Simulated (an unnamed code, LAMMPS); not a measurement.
# Glassy 79TiO2-21SiO2 (mol %) (99 atoms): from LDA to hybrid functionals, part 3 of 3

Aim: see how levels and forces of glassy 79TiO2-21SiO2 (mol %) (99 atoms) change from semilocal to hybrid functionals, and at what cost.

unnamed code; Kohn-Sham DFT, PBE, PAW (set soft_2), plane waves.

The cell: 26 Ti, 7 Si and 66 O. The quench rate of 50 K/ps far exceeds what a furnace or splat quench reaches. The starting topology of bonds comes from the classical model. Sampling is at Γ alone, for a cell whose shortest periodic width is 11 Å.

So far. Step 6 (Functional LDA): Forces differ from the reference by 182 meV/Å r.m.s., 17 % of their size; the pressure by -7.6 GPa and the gap by -0.060 eV. Step 7 (Functional PBE0): Forces differ from the reference by 154 meV/Å r.m.s., 15 % of their size; the pressure by -4.8 GPa and the gap by +2.3 eV. It took 5.3 min and 24 cycles; the reference's time can't be set against it, since the two runs asked for unlike analyses.

## (8) Functional PBEsol

PBEsol restores the gradient expansion of exchange for slowly varying densities and usually gives shorter bonds in solids than PBE.

This step: Kohn-Sham DFT, PBEsol, PAW (set soft_2), plane waves (unnamed code).

File input.yaml:

```yaml
crystal:
  lattice:
    - [11.37601, 0.0, 0.0]
    - [0.0, 11.37601, 0.0]
    - [0.0, 0.0, 11.37601]
  atoms:
    [... the 99 atom lines of step 3 ...]
kpoints:
  mp_grid: { grid: [1, 1, 1] }
hamiltonian:
  xc: pbesol
scf:
  occupations: { method: fixed }
output:
  forces: true
  stress: true
  populations: true
  dos:
    method: { smearing: { sigma: 0.08 } }
    de: 0.1
    projected: { site_lists: { O: [O], Si: [Si], Ti: [Ti] } }
  eigenvalues: true
```

On the command line:

```bash
$ dft run input.yaml --threads 4 --pin off --max-ram 8192MiB --backend cpu --events-out ev --progress --plain --runs-dir out
```

Numbers of over 12 decimals in the logs are rounded to 6 here.

Log:

```text
[...]
Crystal: 99 atoms, lattice volume = 1472.210 Å³
Basis set: ecut = 420 eV, 28671 PW (Γ), exchange–correlation on 160×160×160 points (8 copies of the dense FFT grid, shifted against one another)
Bands: 467, of which v1, the nominal top of the filled ones, is band 368 counted from 1 (367 counted from 0)
Symmetry: 1 space group operations
[...]
k-points: 1
[...]
SCF iter   1: F=—  HF=-105801.053914 eV  |F-HF|=—  |Δ(HF+E_count)|=         —  Δρ=1.35e-2  dr2=2.44e0  ethr=1.77e-3  ⟨swp⟩=5.0  Hψ=1527  notcnv=0  defer=97
[...]
SCF iter  12: F=—  HF=-105800.545019 eV  |F-HF|=—  |Δ(HF+E_count)|=   5.19e-7  Δρ=3.57e-6  dr2=2.21e-7  ethr=1.86e-10  ⟨swp⟩=2.0  Hψ=673  notcnv=0  defer=94
SCF iter  13: F=-105800.545020 eV  HF=-105800.545020 eV  |F-HF|=3.07e-8  |Δ(HF+E_count)|=   1.21e-7  Δρ=1.79e-6  dr2=6.44e-8  ethr=1.36e-11  ⟨swp⟩=12.0  Hψ=2326  notcnv=0
SCF 1 converged in 13 iterations: F = -105800.545020 eV  dr2 = 6.44e-8
[...]
SCF converged after 13 iterations
Free energy (F): -105800.545020 eV
[...]
Internal energy: -105800.545020 eV  (E = F + TS)
E sigma→0 (E₀):  -105800.545020 eV
Fermi energy:    3.378609 eV
[...]
Σ components = -105800.545020   (vs F -105800.545020, Δ=0.00e0)
--- Forces (eV/Å), atoms counted from 1 ---
  atom   1  Ti    -0.05415661    -1.10300106    -0.68657202
  atom   2  Ti     1.63931478    -0.22178630     1.92171599
  atom   3  Ti    -2.25439341     0.94194771     1.86194591
  atom   4  Ti     2.42311534     1.49654434     0.95201197
[...]
atom  99  O      0.27730803    -0.05858619     0.83626814
  max |Σ_I F_I| component: 8.66e-5 eV/Å
--- Stress (GPa, compression-positive) ---
        3.710656      -0.303991       0.194544
       -0.303991       5.913169       0.450254
        0.194544       0.450253       2.184511
  P = ⅓ Tr σ = 3.9361 GPa (39.361 kbar)
--- Band table (eV) ---
[...]
--- Löwdin populations: 99 sites ---
  site symbol       q [e]
     0     Ti     10.6509
     1     Ti     10.6279
     2     Ti     10.6508
[...]
98      O      6.6065
  spilling = 0.005234 (of n_electrons = 736.000000)
```

It took 15 s on 4 threads of Intel Xeon 6975P-C (Granite Rapids), shared host; peak memory 2.2 GiB; 55 s of CPU time.

Forces differ from the reference by 91 meV/Å r.m.s., 8.8 % of their size; the pressure by -3.6 GPa and the gap by -0.012 eV.

## (9) What each setting buys

Each row is set against the plane-wave reference (Kohn-Sham DFT, PBE, PAW (set soft_2), plane waves; r.m.s. force component 1.04 eV/Å). Times are for 4 threads of Intel Xeon 6975P-C (Granite Rapids), shared host. The reference's time includes grids, which some other runs skip.

| run | Δ force, r.m.s. (meV/Å) | share of r.m.s. force (%) | Δ pressure (GPa) | Δ gap (eV) | cycles | time | host memory (GiB) |
| --- | --- | --- | --- | --- | --- | --- | --- |
| reference | - | - | - | - | 12 | 15 s | 2.2 |
| functional HSE06 | 153 | 14.7 | -4.76 | 1.57 | 27 | 5.5 min | 5.7 |
| functional r2SCAN (500 eV) | 95.0 | 9.10 | -3.39 | 0.348 | 13 | 38 s | 4.7 |
| functional LDA | 182 | 17.4 | -7.61 | -0.0596 | 13 | 15 s | 2.1 |
| functional PBE0 | 154 | 14.8 | -4.83 | 2.34 | 24 | 5.3 min | 5.8 |
| functional PBEsol | 91.3 | 8.75 | -3.64 | -0.0124 | 13 | 15 s | 2.2 |

## (10) What the reference run shows

With the settings judged, the reference run is read for its physics.

Neighbours are counted within 2.64 Å (O-Ti), 2.08 Å (O-Si).

Length of the force by element and coordination:

| element | coordination | atoms | mean length of the force (eV/Å) | spread | least | most |
| --- | --- | --- | --- | --- | --- | --- |
| O | all | 66 | 1.46 | 0.642 | 0.216 | 3.12 |
| O | 2 | 60 | 1.50 | 0.659 | 0.216 | 3.12 |
| O | 3 | 6 | 1.10 | 0.244 | 0.761 | 1.33 |
| Si | all | 7 | 1.75 | 0.613 | 0.798 | 2.54 |
| Ti | all | 26 | 2.08 | 0.832 | 0.659 | 4.20 |
| Ti | 4 | 20 | 1.99 | 0.870 | 0.659 | 4.20 |
| Ti | 5 | 6 | 2.39 | 0.596 | 1.40 | 3.17 |

Löwdin charges by element and coordination (they lack the spilled electrons, 0.038 e an atom on average):

| element | coordination | atoms | mean charge (e) | spread | least | most |
| --- | --- | --- | --- | --- | --- | --- |
| O | all | 66 | -0.655 | 0.0629 | -0.808 | -0.532 |
| O | 2 | 60 | -0.653 | 0.0653 | -0.808 | -0.532 |
| O | 3 | 6 | -0.674 | 0.0196 | -0.695 | -0.651 |
| Si | all | 7 | 1.71 | 0.0232 | 1.69 | 1.75 |
| Ti | all | 26 | 1.34 | 0.0316 | 1.27 | 1.39 |
| Ti | 4 | 20 | 1.35 | 0.034 | 1.27 | 1.39 |
| Ti | 5 | 6 | 1.33 | 0.0154 | 1.30 | 1.34 |

Density of states as counts of states in windows of 1 eV (from the Fermi level), total and the larger projections:

| from (eV) | to (eV) | total | O p | Ti d |
| --- | --- | --- | --- | --- |
| -14 | -9 | 0.0 | 0.0 | 0.0 |
| -9 | -8 | 0.1 | 0.1 | 0.0 |
| -8 | -7 | 2.4 | 1.6 | 0.1 |
| -7 | -6 | 9.3 | 6.0 | 0.7 |
| -6 | -5 | 4.2 | 2.9 | 0.3 |
| -5 | -4 | 40.6 | 29.1 | 5.7 |
| -4 | -3 | 86.6 | 60.9 | 21.4 |
| -3 | -2 | 96.3 | 77.0 | 15.2 |
| -2 | -1 | 84.2 | 74.0 | 7.3 |
| -1 | 0 | 70.3 | 65.6 | 3.4 |
| 0 | 1 | 2.0 | 1.9 | 0.1 |
| 1 | 2 | 0.0 | 0.0 | 0.0 |
| 2 | 3 | 4.6 | 0.4 | 3.9 |
| 3 | 4 | 58.4 | 6.1 | 48.9 |
| 4 | 5 | 68.6 | 11.3 | 51.4 |

The curve was stored every 0.10 eV, coarse against its broadening of 0.08 eV, so these counts are rough.

With fixed occupations the program's Fermi level is the highest filled level; weight inside the gap is the broadening of levels at its edges.

Between -26 and -14 eV lie 132 more states.

The stored curve holds about 528 of the 736 electrons; the rest, give or take the few that broadening carries across the Fermi level, lie in deeper levels below its range.

The levels nearest the highest filled one (over half full), pooled over k-points and spins:

| level less the highest filled one (eV) | occupation |
| --- | --- |
| -0.225 | 2 |
| -0.202 | 2 |
| -0.156 | 2 |
| -0.111 | 2 |
| -0.0376 | 2 |
| 0 | 2 |
| 2.74 | 0 |
| 2.88 | 0 |
| 3.02 | 0 |
| 3.08 | 0 |
| 3.14 | 0 |
| 3.16 | 0 |

Electrostatic potential energy in the bc plane at fractional x = 0.117, with atoms of Ti and Si and O within 0.2 Å of it. With pseudopotentials it is smooth inside the atoms' cores, unlike the true potential.

Ten even steps from '_' (-37 eV) to '@' (11 eV), each cell a mean:
```
__..**%%@@@@@@%%%%%%++....++######%%##**##@@@@@@@@@@@@%%%%**..__
--++%%@@@@@@@@@@@@@@@@%%%%@@%%%%%%%%##++**@@@@@@@@@@@@@@@@%%**--
....++@@@@@@@@@@@@@@@@@@@@@@@@@@@@@@@@%%@@@@@@@@@@@@@@@@@@@@%%**
____::%%%%@@@@@@@@@@@@@@@@@@@@@@@@@@@@%%@@@@@@@@@@@@@@@@@@@@@@++
++----==**%%##****@@@@@@@@@@@@@@@@@@%%%%%%@@@@@@@@@@@@@@@@@@@@%%
##--______++::____++%%%%%%@@@@%%%%@@%%%%%%##====%%@@@@@@@@@@@@@@
##--______==--....++++==++####++**%%@@@@%%==____==@@@@@@@@@@@@@@
%%**--::==##%%####++::....--****##@@@@@@@@**::::**@@@@@@@@@@@@@@
@@%%%%%%%%@@@@@@%%==..____::##%%@@@@@@@@@@%%##%%%%@@@@@@@@@@@@@@
@@@@@@@@@@@@@@@@%%**--::--++%%@@@@@@@@@@@@%%%%%%%%@@@@@@@@@@@@@@
@@@@@@@@@@@@@@@@@@%%######%%@@@@@@@@@@%%%%%%%%%%%%@@@@@@@@@@@@@@
@@@@@@@@@@@@@@@@@@@@##%%@@@@@@@@@@@@%%==++%%@@@@@@@@@@@@@@@@@@@@
@@@@@@@@@@@@@@@@@@@@%%%%@@@@@@@@@@@@%%++**%%@@@@@@@@@@@@@@@@@@@@
@@@@@@@@@@@@@@@@@@%%####%%%%@@@@@@%%##**##%%@@@@@@%%##@@@@@@@@@@
@@@@@@@@@@##****%%##++==**##%%%%%%**--::::++%%@@**..__==@@@@@@@@
@@@@@@@@%%::__..++**====++==::==**==______::##%%++..__--@@@@@@@@
@@@@@@@@%%--..::**%%##****::__..**++......==##@@@@####@@@@@@@@@@
@@@@@@@@@@%%##%%@@@@%%%%%%##++**%%%%**++++**%%@@@@@@@@@@@@@@@@@@
@@@@@@@@@@@@@@@@@@@@@@@@@@@@@@@@@@@@%%##====##@@@@@@@@@@@@@@@@@@
@@@@@@@@@@@@@@@@@@@@@@@@@@@@@@@@@@@@@@%%====##@@@@@@@@@@@@@@@@@@
@@@@@@@@@@@@@@@@@@@@@@@@@@@@@@@@@@@@@@@@%%%%%%%%%%@@@@@@@@@@@@@@
%%%%@@@@@@@@@@%%%%%%@@@@@@@@@@@@%%@@@@@@%%##****##%%@@%%%%@@%%%%
::++##%%@@@@%%%%%%%%##====##%%%%%%%%%%%%%%##****##%%**--==##++::
__..**%%@@@@%%%%%%%%::____--########%%%%%%%%####%%%%**::==++..__
```
Columns run along b (11.4 Å; values clipped at the 3rd and 97th percentile), rows up along c (11.4 Å). Atoms in or near the plane, at fractional coordinates: Ti at (0.36, 0.65), Si at (0.99, 0.99), O at (0.03, 0.85), O at (0.24, 0.75), O at (0.36, 0.00), O at (0.81, 0.36), O at (0.71, 0.71), O at (0.20, 0.33).

Valence density in the bc plane at fractional x = 0.117, with atoms of Ti and Si and O within 0.2 Å of it. It is the smooth field of the valence electrons, not physical close to the nuclei.

Ten steps, logarithmic in the rise over the least value, from '_' (0.0 e/Å³) to '@' (8.4 e/Å³), each cell a mean:
```
::----::....____..--**%%%%**==------++++++--::....::--======--::
++++==::..________::--====--::..::--++**++==::______......::--==
%%%%**==..__________........____..::--====::..____________..--**
%%@@##==::..::::::..____________......::::....____________..--**
**##**==----++****==::..____............::::--::::..________::==
--==--::--++##@@%%**--::..::--====--::::--++####++::..______..::
::----::--++##%%%%**++++++==++****==::::==##@@@@##==..________..
--======----==++++++%%@@%%**++**++--::::--**%%%%**--..________..
--======::....::::++%%@@@@##----::::....::--====--..__________..
::----::..____....--**####==::..........::::::::..______________
__......______..::==++++==::..____..--====--::..________________
______________..::==++++--::____..::++****==::..________________
______________....------::..____..::++****==::..........________
________....::::::::::::::........::--====--::::--++++==::..____
______..--++**++==--==========------**%%##++::--**%%%%##==..____
____..::==##@@%%**==++++++**##**++++@@@@@@##----**%%%%##==..____
____..::==##%%%%++------++##%%##++++##@@%%**::::--++++==::..____
______..::==++==--....::--++**++==--==++++++--::..::::..________
________..........______..::::::....--++****++::..______________
__________________________________..::++****++::..______________
__..........________________________..--====--::............____
::::------::........::----::..______....::::----::::======--::..
----======::....::--++##**++--::........::::------==**##**++--::
::--====--::....::==##@@@@##==--::::------::::::::==**####++==::
```
Columns run along b (11.4 Å), rows up along c (11.4 Å). Atoms in or near the plane, at fractional coordinates: Ti at (0.36, 0.65), Si at (0.99, 0.99), O at (0.03, 0.85), O at (0.24, 0.75), O at (0.36, 0.00), O at (0.81, 0.36), O at (0.71, 0.71), O at (0.20, 0.33).

Mean Löwdin charges: O -0.65, Si +1.71, Ti +1.34 e (they miss 0.51 % of the electrons, so they add up to more than the cell's charge). The largest share in the top eV of filled states is O p (94 % of the projected weight), and in the lowest eV of empty states Ti d (86 % of the projected weight).

## (11) Local order

These statistics describe the geometry on which the runs were made.

Density 2.82 g/cm³, 14.87 Å³ an atom.

g(r), total and by pair (bins of 0.2 Å):

| r (Å) | total | O-O | O-Ti | O-Si | Ti-Ti | Ti-Si | Si-Si |
| --- | --- | --- | --- | --- | --- | --- | --- |
| 1.50 | 0.43 | 0.00 | 0.00 | 4.60 | 0.00 | 0.00 | 0.00 |
| 1.70 | 2.73 | 0.00 | 5.39 | 8.90 | 0.00 | 0.00 | 0.00 |
| 1.90 | 1.91 | 0.00 | 5.46 | 0.00 | 0.00 | 0.00 | 0.00 |
| 2.10 | 0.05 | 0.00 | 0.15 | 0.00 | 0.00 | 0.00 | 0.00 |
| 2.30 | 0.02 | 0.00 | 0.06 | 0.00 | 0.00 | 0.00 | 0.00 |
| 2.50 | 0.39 | 0.80 | 0.10 | 0.00 | 0.00 | 0.00 | 0.00 |
| 2.70 | 1.30 | 2.78 | 0.14 | 0.16 | 0.00 | 0.00 | 0.00 |
| 2.90 | 1.27 | 2.79 | 0.09 | 0.00 | 0.00 | 0.00 | 0.00 |
| 3.10 | 0.77 | 1.24 | 0.21 | 0.25 | 0.52 | 1.66 | 4.75 |
| 3.30 | 0.90 | 0.92 | 0.46 | 0.11 | 2.05 | 4.75 | 0.00 |
| 3.50 | 1.01 | 0.74 | 0.90 | 0.62 | 3.98 | 0.81 | 0.00 |
| 3.70 | 0.88 | 0.55 | 1.23 | 1.54 | 0.63 | 0.46 | 0.00 |
| 3.90 | 0.89 | 0.63 | 1.09 | 1.82 | 0.58 | 0.42 | 0.00 |
| 4.10 | 1.15 | 0.71 | 1.76 | 1.44 | 0.82 | 0.57 | 1.44 |
| 4.30 | 1.09 | 0.73 | 1.48 | 1.44 | 1.32 | 0.52 | 0.00 |
| 4.50 | 1.33 | 0.96 | 1.66 | 2.00 | 1.21 | 1.12 | 2.37 |
| 4.70 | 1.06 | 0.89 | 1.35 | 0.69 | 1.10 | 1.16 | 1.12 |
| 4.90 | 0.94 | 1.02 | 0.88 | 0.73 | 0.71 | 1.48 | 1.95 |
| 5.10 | 1.09 | 1.49 | 0.73 | 0.72 | 0.87 | 1.10 | 0.90 |
| 5.30 | 1.03 | 1.27 | 0.80 | 0.59 | 1.23 | 1.03 | 1.75 |
| 5.50 | 0.94 | 1.25 | 0.54 | 0.71 | 1.04 | 1.38 | 0.00 |

Bonds by pair of elements; cutoffs follow the first minimum of g(r), held within bounds set by covalent radii, and pairs that aren't listed don't count as bonded:

| pair A-B | cutoff (Å) | bonds | mean length (Å) | spread (Å) | shortest (Å) | B about A | A about B |
| --- | --- | --- | --- | --- | --- | --- | --- |
| O-Ti | 2.64 | 110 | 1.84 | 0.148 | 1.68 | 1.67 | 4.23 |
| O-Si | 2.08 | 28 | 1.62 | 0.032 | 1.56 | 0.424 | 4 |

How many atoms have how many bonded neighbours:

| element | mean | 2 | 3 | 4 | 5 |
| --- | --- | --- | --- | --- | --- |
| O | 2.09 | 60 | 6 | 0 | 0 |
| Si | 4 | 0 | 0 | 7 | 0 |
| Ti | 4.23 | 0 | 0 | 20 | 6 |

Rings of the network by King's shortest-path rule, up to 12 atoms, one path for each pair of neighbours; H, halogens, alkali and alkaline-earth atoms are left out, and the last column divides by all other atoms, bonded or not:

| ring size (atoms) | rings | per network atom |
| --- | --- | --- |
| 4 | 3 | 0.03 |
| 6 | 5 | 0.051 |
| 8 | 13 | 0.131 |
| 10 | 21 | 0.212 |
| 12 | 31 | 0.313 |

First main peaks of g(r), for some of the pairs, lie near 1.8 Å (O-Ti), 1.6 Å (O-Si), 3.5 Å (Ti-Ti) and 3.3 Å (Ti-Si). With the cutoffs above, 91 % of O atoms have 2, all Si atoms have 4 and 77 % of Ti atoms have 4 bonded neighbours. Rings of 12 atoms are the most common (42 % of those counted); sizes run from 4 to 12, where the search stops.

The surroundings of O43, whose charge lies farthest from its element's mean, nearest first, numbered as they follow in the input and with coordinates relative to it.

| atom | x | y | z | distance (Å) | bonds | Löwdin charge (e) | Fx | Fy | Fz (eV/Å) |
| --- | --- | --- | --- | --- | --- | --- | --- | --- | --- |
| O43 | 0.00 | 0.00 | 0.00 | 0.00 | 2 | -0.81 | 0.85 | -1.01 | 1.00 |
| Si28 | -0.37 | 0.78 | -1.35 | 1.60 | 4 | 1.75 | 0.23 | -0.08 | 0.76 |
| Si33 | -0.16 | -0.42 | 1.58 | 1.65 | 4 | 1.72 | 0.64 | -0.05 | -0.96 |
| O55 | -1.74 | -0.30 | 1.80 | 2.52 | 2 | -0.71 | -0.43 | 0.27 | 0.90 |
| O83 | 0.68 | 0.83 | 2.28 | 2.52 | 2 | -0.68 | -1.10 | -2.31 | 0.82 |
| O63 | -1.90 | 0.48 | -1.64 | 2.56 | 2 | -0.80 | -1.93 | -0.94 | -0.95 |
| O90 | 0.67 | 0.38 | -2.46 | 2.58 | 2 | -0.75 | 1.79 | -0.56 | -1.68 |
| O45 | -0.32 | 2.39 | -1.22 | 2.70 | 2 | -0.70 | 0.49 | 0.13 | 1.28 |
| O36 | 0.29 | -1.96 | 2.03 | 2.84 | 2 | -0.70 | -0.21 | 2.45 | -0.56 |
| O91 | 2.98 | -0.59 | -1.21 | 3.27 | 2 | -0.60 | -0.14 | -0.46 | 0.20 |

The column of bonds counts only the pairs O-Ti within 2.64 Å, O-Si within 2.08 Å; other neighbours, such as metal atoms beside each other in a compound, aren't counted, and periodic images can show an atom twice.

## (12) Results

| Quantity | Value |
| --- | --- |
| free energy per atom | -1080.8869 eV/atom |
| pressure | 7.579 GPa |
| r.m.s. force component | 1.043 eV/Å |
| gap (highest filled to lowest empty level) | 2.743 eV |
| wall time of the 6 DFT runs | 12 min |

What this shows: In order of size, the gap is 2.68 eV (LDA), 2.73 eV (PBEsol), 2.74 eV (PBE), 3.09 eV (r2SCAN), 4.31 eV (HSE06) and 5.08 eV (PBE0). Among the changes of functional, dispersion, potentials or spin set against this reference, functional LDA moves the forces most, by 182 meV/Å r.m.s. (17 %). The gap changes by +1.57 eV with HSE06.

Filled and empty levels are parted by 2.74 eV (at Γ alone); a semilocal functional tends to put such gaps too low. In a disordered cell it changes from sample to sample, and tail or defect levels can set it. With the cutoffs above, 91 % of O atoms have 2, all Si atoms have 4 and 77 % of Ti atoms have 4 bonded neighbours.

**Limits.** The force components of 1.0 eV/Å r.m.s. come partly from thermal motion and partly from the difference between the classical potential and DFT. The stress is far from hydrostatic: its diagonal is 7.3, 9.7, 5.8 GPa, compression counted positive. The pressure of 7.6 GPa is that of one thermal frame, in which the classical model's bond lengths enter as well as the volume, without the kinetic term.

[Logs are printed without paths, hosts, clocks, repeated set-up lines and the standing remarks that a program may print on its own settings, such as how far it seeks lower states.]

[Hosts, paths, dates, database ids (printed as entryN), source tags and the programs' standing remarks are cut or masked in the printed files.]
